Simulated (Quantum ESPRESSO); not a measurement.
# 2H-MoSSe, 1 layer, stepped through biaxial strain, part 5 of 8

Wanted: a table for 2H-MoSSe, 1 layer against biaxial strain, and what can be fitted to it.

Quantum ESPRESSO 7.5; plane-wave DFT, PBE, GBRV ultrasoft pseudopotentials.

So far. Step 3 (Relaxation with pw.x, -4 %): The relaxation lowers the energy by 14 meV an atom. Step 6 (Band structure, -4 %): Along this path the valence top lies at K and the conduction bottom between K and Γ.

### 7. Self-consistent run, -4 %

Level of this step: plane-wave DFT, PBE, PseudoDojo fully relativistic norm-conserving pseudopotentials (Quantum ESPRESSO 7.5).

Contents of m0.soc.in:

```
&control
  prefix = 'm0.soc'
  outdir = './out'
  pseudo_dir = './pseudo'
  calculation = 'scf'
  tprnfor = .true.
/
&system
  ibrav = 0
  nat = 3
  ntyp = 3
  ecutwfc = 78
  ecutrho = 312
  occupations = 'smearing'
  smearing = 'fd'
  degauss = 0.002
  noncolin = .true.
  lspinorb = .true.
  nbnd = 42
/
&electrons
  conv_thr = 1e-07
  mixing_beta = 0.4
  electron_maxstep = 120
  mixing_mode = 'plain'
/
ATOMIC_SPECIES
  Se  78.9710  Se.dojo-fr-pbe-0.4-standard.upf
  Mo  95.9500  Mo.dojo-fr-pbe-0.4-standard.upf
  S   32.0600  S.dojo-fr-pbe-0.4-standard.upf
CELL_PARAMETERS angstrom
  3.11960051616000 0.00000000000000 0.00000000000000
  -1.55980025760000 2.70165329664000 0.00000000000000
  0.00000000000000 0.00000000000000 18.39307137800000
ATOMIC_POSITIONS crystal
  Se  0.333333333300 0.666666666700 0.409962201000
  Mo  0.000000000000 0.000000000000 0.505309609000
  S   0.333333333300 0.666666666700 0.590811446800
K_POINTS automatic
  6 6 1 0 0 0
```

The run is started by

```
$ OMP_NUM_THREADS=1 mpirun -n 4 pw.x -nk 2 -in m0.soc.in > m0.soc.out
```

The log of the run:

```text
[banner, memory and clock lines left out]
Program PWSCF v.7.5 starts
[citation notice left out]

[...]
Message from routine setup:
[...]
bravais-lattice index     =            0
     lattice parameter (alat)  =       5.8952  a.u.
     unit-cell volume          =    1046.1151 (a.u.)^3
     number of atoms/cell      =            3
     number of atomic types    =            3
     number of electrons       =        36.00
     number of Kohn-Sham states=           42
     kinetic-energy cutoff     =      78.0000  Ry
     charge density cutoff     =     312.0000  Ry
     scf convergence threshold =      1.0E-07
     mixing beta               =       0.4000
     number of iterations used =            8  plain     mixing
     Exchange-correlation= PBE
                           (   1   4   3   4   0   0   0)
     Non magnetic calculation with spin-orbit

[...]
PseudoPot. # 1 for Se read from file:
     ./pseudo/Se.dojo-fr-pbe-0.4-standard.upf
     Pseudo is Norm-conserving + core correction, Zval = 16.0
     Generated using ONCVPSP code by D. R. Hamann
     Using radial grid of 1214 points, 10 beta functions with:
                l(1) =   0
                l(2) =   0
                l(3) =   1
                l(4) =   1
                l(5) =   1
                l(6) =   1
                l(7) =   2
                l(8) =   2
                l(9) =   2
               l(10) =   2

     PseudoPot. # 2 for Mo read from file:
     ./pseudo/Mo.dojo-fr-pbe-0.4-standard.upf
     Pseudo is Norm-conserving + core correction, Zval = 14.0
     Generated using ONCVPSP code by D. R. Hamann
     Using radial grid of 1640 points, 10 beta functions with:
                l(1) =   0
                l(2) =   0
                l(3) =   1
                l(4) =   1
                l(5) =   1
                l(6) =   1
                l(7) =   2
                l(8) =   2
                l(9) =   2
               l(10) =   2

     PseudoPot. # 3 for S  read from file:
     ./pseudo/S.dojo-fr-pbe-0.4-standard.upf
     Pseudo is Norm-conserving + core correction, Zval =  6.0
     Generated using ONCVPSP code by D. R. Hamann
     Using radial grid of 1146 points, 10 beta functions with:
                l(1) =   0
                l(2) =   0
                l(3) =   1
                l(4) =   1
                l(5) =   1
                l(6) =   1
                l(7) =   2
                l(8) =   2
                l(9) =   2
               l(10) =   2

     atomic species   valence    mass     pseudopotential
     Se               16.00    78.97100     Se( 1.00)
     Mo               14.00    95.95000     Mo( 1.00)
     S                 6.00    32.06000     S ( 1.00)

      6 Sym. Ops. (no inversion) found

[...]
number of k points=     7  Fermi-Dirac smearing, width (Ry)=  0.0020
[...]
Dense  grid:    97587 G-vectors     FFT dimensions: (  36,  36, 200)

     Initial potential from superposition of free atoms

     starting charge      35.9985, renormalised to      36.0000

     negative rho (up, down):  2.661E-05 0.000E+00
     Starting wfcs are   46 randomized atomic wfcs

     per-process dynamical memory:   103.9 Mb

     Self-consistent Calculation

     iteration #  1     ecut=    78.00 Ry     beta= 0.40
     Davidson diagonalization with overlap
     ethr =  1.00E-02,  avg # of iterations =  2.4

     Threshold (ethr) on eigenvalues was too large:
     Diagonalizing with lowered threshold

     Davidson diagonalization with overlap
     ethr =  8.40E-04,  avg # of iterations =  2.0

     negative rho (up, down):  6.763E-06 0.000E+00

     total energy              =    -405.11685026 Ry
     estimated scf accuracy    <       0.31742684 Ry

     iteration #  2     ecut=    78.00 Ry     beta= 0.40
[...]
negative rho (up, down):  4.581E-06 0.000E+00

[...]
total energy              =    -405.12735684 Ry
     estimated scf accuracy    <       0.51744970 Ry

     iteration #  3     ecut=    78.00 Ry     beta= 0.40
[...]
negative rho (up, down):  1.391E-06 0.000E+00

[...]
total energy              =    -405.20240588 Ry
     estimated scf accuracy    <       0.02413203 Ry

     iteration #  4     ecut=    78.00 Ry     beta= 0.40
[...]
negative rho (up, down):  8.426E-07 0.000E+00

[...]
total energy              =    -405.20284551 Ry
     estimated scf accuracy    <       0.04022152 Ry

     iteration #  5     ecut=    78.00 Ry     beta= 0.40
[...]
negative rho (up, down):  7.122E-08 0.000E+00

[...]
total energy              =    -405.20614272 Ry
     estimated scf accuracy    <       0.00241200 Ry

     iteration #  6     ecut=    78.00 Ry     beta= 0.40
[...]
total energy              =    -405.20651061 Ry
     estimated scf accuracy    <       0.00133280 Ry

     iteration #  7     ecut=    78.00 Ry     beta= 0.40
[...]
total energy              =    -405.20665420 Ry
     estimated scf accuracy    <       0.00002701 Ry

     iteration #  8     ecut=    78.00 Ry     beta= 0.40
[...]
total energy              =    -405.20666576 Ry
     estimated scf accuracy    <       0.00003773 Ry

     iteration #  9     ecut=    78.00 Ry     beta= 0.40
[...]
total energy              =    -405.20667038 Ry
     estimated scf accuracy    <       0.00000037 Ry

     iteration # 10     ecut=    78.00 Ry     beta= 0.40
[...]
total energy              =    -405.20667054 Ry
     estimated scf accuracy    <       0.00000100 Ry

     iteration # 11     ecut=    78.00 Ry     beta= 0.40
[...]
End of self-consistent calculation

          k = 0.0000 0.0000 0.0000 ( 12151 PWs)   bands (ev):

   -59.9385 -59.9385 -47.2729 -47.2729 -47.2277 -47.2277 -46.3887 -46.3887
   -46.3496 -46.3496 -46.3307 -46.3307 -35.6704 -35.6704 -33.2774 -33.2774
   -33.0374 -33.0374 -13.8532 -13.8532 -12.5639 -12.5639  -5.0295  -5.0295
    -1.6582  -1.6582  -1.4766  -1.4766  -1.4096  -1.4096  -0.1758  -0.1758
    -0.0352  -0.0352   0.2951   0.2951   3.8202   3.8202   3.8866   3.8866
     4.1034   4.1034

          k = 0.0000 0.1925 0.0000 ( 12195 PWs)   bands (ev):

   -59.9265 -59.9265 -47.2722 -47.2722 -47.2278 -47.2274 -46.3878 -46.3877
   -46.3498 -46.3498 -46.3305 -46.3301 -35.7000 -35.6988 -33.2959 -33.2937
   -33.1085 -33.1081 -13.4160 -13.4052 -12.3337 -12.3130  -4.5472  -4.5269
    -2.5366  -2.5219  -2.0746  -1.9854  -1.2314  -1.2116  -0.6055  -0.5096
    -0.3873  -0.3576   0.1989   0.2370   2.8692   2.8705   3.4851   3.5437
     3.6166   3.6447

[...]
the Fermi energy is     1.5302 ev

!    total energy              =    -405.20667059 Ry
     estimated scf accuracy    <       0.00000004 Ry
     smearing contrib. (-TS)   =      -0.00000000 Ry
     internal energy E=F+TS    =    -405.20667059 Ry

     The total energy is F=E-TS. E is the sum of the following terms:
     one-electron contribution =   -1918.72234875 Ry
     hartree contribution      =     958.25807998 Ry
     xc contribution           =     -75.53516438 Ry
     ewald contribution        =     630.79276257 Ry

     convergence has been achieved in  11 iterations

     Forces acting on atoms (cartesian axes, Ry/au):

     atom    1 type  1   force =     0.00000000    0.00000000   -0.00180174
     atom    2 type  2   force =     0.00000000    0.00000000    0.00051768
     atom    3 type  3   force =     0.00000000    0.00000000    0.00128405

     Total force =     0.002272     Total SCF correction =     0.001080
     SCF correction compared to forces is large: reduce conv_thr to get better values

[...]
```

The job ended after 45 s (4 MPI ranks of Arm Neoverse V2, shared host; peak memory 0.83 GiB; 3 min of CPU time).

This step gave:

* free energy: -5513.1176 eV
* Fermi energy: 1.530 eV
* valence top, on the run's zero: 0.8510 eV
* conduction bottom, on the run's zero: 2.296 eV
* gap by band count: 1.445 eV

### 8. Band structure, -4 %

Contents of m0.soc.bands.in:

```
&control
  prefix = 'm0.soc.bands'
  outdir = './out'
  pseudo_dir = './pseudo'
  calculation = 'bands'
/
&system
  ibrav = 0
  nat = 3
  ntyp = 3
  ecutwfc = 78
  ecutrho = 312
  occupations = 'smearing'
  smearing = 'fd'
  degauss = 0.002
  noncolin = .true.
  lspinorb = .true.
  nbnd = 42
/
&electrons
  conv_thr = 1e-07
  mixing_beta = 0.4
  electron_maxstep = 120
  mixing_mode = 'plain'
/
ATOMIC_SPECIES
  Se  78.9710  Se.dojo-fr-pbe-0.4-standard.upf
  Mo  95.9500  Mo.dojo-fr-pbe-0.4-standard.upf
  S   32.0600  S.dojo-fr-pbe-0.4-standard.upf
CELL_PARAMETERS angstrom
  3.11960051616000 0.00000000000000 0.00000000000000
  -1.55980025760000 2.70165329664000 0.00000000000000
  0.00000000000000 0.00000000000000 18.39307137800000
ATOMIC_POSITIONS crystal
  Se  0.333333333300 0.666666666700 0.409962201000
  Mo  0.000000000000 0.000000000000 0.505309609000
  S   0.333333333300 0.666666666700 0.590811446800
K_POINTS crystal_b
4
  0.0000000000 0.0000000000 0.0000000000 10
  0.5000000000 0.0000000000 0.0000000000 10
  0.3333333333 0.3333333333 0.0000000000 10
  0.0000000000 0.0000000000 0.0000000000 1
```

The run is started by

```
$ cp -r out/m0.soc.save out/m0.soc.bands.save
$ cp out/m0.soc.xml out/m0.soc.bands.xml
$ OMP_NUM_THREADS=1 mpirun -n 4 pw.x -nk 4 -in m0.soc.bands.in > m0.soc.bands.out
```

The log of the run:

```text
[banner, memory and clock lines left out]
Program PWSCF v.7.5 starts
[citation notice left out]

[...]
Message from routine setup:
[...]
bravais-lattice index     =            0
     lattice parameter (alat)  =       5.8952  a.u.
     unit-cell volume          =    1046.1151 (a.u.)^3
     number of atoms/cell      =            3
     number of atomic types    =            3
     number of electrons       =        36.00
     number of Kohn-Sham states=           42
     kinetic-energy cutoff     =      78.0000  Ry
     charge density cutoff     =     312.0000  Ry
     Exchange-correlation= PBE
                           (   1   4   3   4   0   0   0)
     Non magnetic calculation with spin-orbit

[...]
PseudoPot. # 1 for Se read from file:
     ./pseudo/Se.dojo-fr-pbe-0.4-standard.upf
     Pseudo is Norm-conserving + core correction, Zval = 16.0
     Generated using ONCVPSP code by D. R. Hamann
     Using radial grid of 1214 points, 10 beta functions with:
                l(1) =   0
                l(2) =   0
                l(3) =   1
                l(4) =   1
                l(5) =   1
                l(6) =   1
                l(7) =   2
                l(8) =   2
                l(9) =   2
               l(10) =   2

     PseudoPot. # 2 for Mo read from file:
     ./pseudo/Mo.dojo-fr-pbe-0.4-standard.upf
     Pseudo is Norm-conserving + core correction, Zval = 14.0
     Generated using ONCVPSP code by D. R. Hamann
     Using radial grid of 1640 points, 10 beta functions with:
                l(1) =   0
                l(2) =   0
                l(3) =   1
                l(4) =   1
                l(5) =   1
                l(6) =   1
                l(7) =   2
                l(8) =   2
                l(9) =   2
               l(10) =   2

     PseudoPot. # 3 for S  read from file:
     ./pseudo/S.dojo-fr-pbe-0.4-standard.upf
     Pseudo is Norm-conserving + core correction, Zval =  6.0
     Generated using ONCVPSP code by D. R. Hamann
     Using radial grid of 1146 points, 10 beta functions with:
                l(1) =   0
                l(2) =   0
                l(3) =   1
                l(4) =   1
                l(5) =   1
                l(6) =   1
                l(7) =   2
                l(8) =   2
                l(9) =   2
               l(10) =   2

     atomic species   valence    mass     pseudopotential
     Se               16.00    78.97100     Se( 1.00)
     Mo               14.00    95.95000     Mo( 1.00)
     S                 6.00    32.06000     S ( 1.00)

      6 Sym. Ops. (no inversion) found

[...]
number of k points=    31  Fermi-Dirac smearing, width (Ry)=  0.0020
[...]
Dense  grid:    97587 G-vectors     FFT dimensions: (  36,  36, 200)

     The potential is recalculated from file :
     ./out/m0.soc.bands.save/charge-density

     Starting wfcs are   46 randomized atomic wfcs

     Band Structure Calculation
     Davidson diagonalization with overlap

     ethr =  2.78E-10,  avg # of iterations = 36.4

     End of band structure calculation

          k = 0.0000 0.0000 0.0000 ( 12151 PWs)   bands (ev):

   -59.9349 -59.9349 -47.2704 -47.2704 -47.2252 -47.2252 -46.3863 -46.3863
   -46.3471 -46.3471 -46.3283 -46.3283 -35.6670 -35.6670 -33.2740 -33.2740
   -33.0340 -33.0340 -13.8513 -13.8513 -12.5642 -12.5642  -5.0281  -5.0281
    -1.6570  -1.6570  -1.4747  -1.4747  -1.4078  -1.4078  -0.1734  -0.1734
    -0.0328  -0.0328   0.2964   0.2964   3.8208   3.8208   3.8869   3.8869
     4.1056   4.1056

          k = 0.0500 0.0289 0.0000 ( 12189 PWs)   bands (ev):

   -59.9338 -59.9338 -47.2703 -47.2703 -47.2253 -47.2252 -46.3862 -46.3862
   -46.3471 -46.3471 -46.3283 -46.3282 -35.6699 -35.6695 -33.2757 -33.2750
   -33.0415 -33.0414 -13.8116 -13.8082 -12.5450 -12.5382  -4.9808  -4.9754
    -1.7858  -1.7625  -1.5098  -1.4703  -1.4048  -1.3790  -0.2611  -0.1826
    -0.0787  -0.0640   0.2893   0.3315   3.7533   3.7757   3.8813   3.8946
     3.9604   3.9652

[...]
```

The job ended after 1.7 min (4 MPI ranks; peak memory 0.84 GiB).

This step gave:

| Item | Value |
| --- | --- |
| valence top, on the run's zero | 0.8535 eV |
| conduction bottom, on the run's zero | 2.298 eV |

Band numbers count within the set of bands kept for display. The electronic bands at the labelled points (eV, zero at the highest filled level of the SCF mesh; v1 is the highest filled band, c1 the lowest empty one):

| point | v4 | v3 | v2 | v1 | c1 | c2 | c3 | c4 |
| --- | --- | --- | --- | --- | --- | --- | --- | --- |
| Γ | -0.88 | -0.88 | -0.55 | -0.55 | 2.97 | 2.97 | 3.04 | 3.04 |
| halfway | -1.16 | -1.13 | -0.97 | -0.95 | 1.69 | 1.71 | 2.45 | 2.45 |
| M | -0.83 | -0.83 | -0.47 | -0.47 | 2.45 | 2.45 | 2.66 | 2.66 |
| halfway | -2.25 | -2.24 | -0.34 | -0.21 | 2.22 | 2.26 | 2.93 | 3.00 |
| K | -2.50 | -2.48 | -0.15 | 0.00 | 1.96 | 1.96 | 2.49 | 2.50 |
| halfway | -1.39 | -1.27 | -0.69 | -0.63 | 1.45 | 1.46 | 2.42 | 2.47 |
| Γ | -0.88 | -0.88 | -0.55 | -0.55 | 2.97 | 2.97 | 3.04 | 3.04 |

Along this path the valence top lies at K and the conduction bottom between K and Γ.

(Continued in part 6 of 8.)

[Logs are printed without paths, hosts, clocks, repeated set-up lines and the standing remarks that a program may print on its own settings, such as how far it seeks lower states.]

[Hosts, paths, dates, database ids (printed as entryN), source tags and the programs' standing remarks are cut or masked in the printed files.]

[Maps of the electrostatic potential energy from the unnamed code leave out the sawtooth potential of an applied field or a dipole correction, so their vacuum need not be flat; planar profiles and work functions include it.]
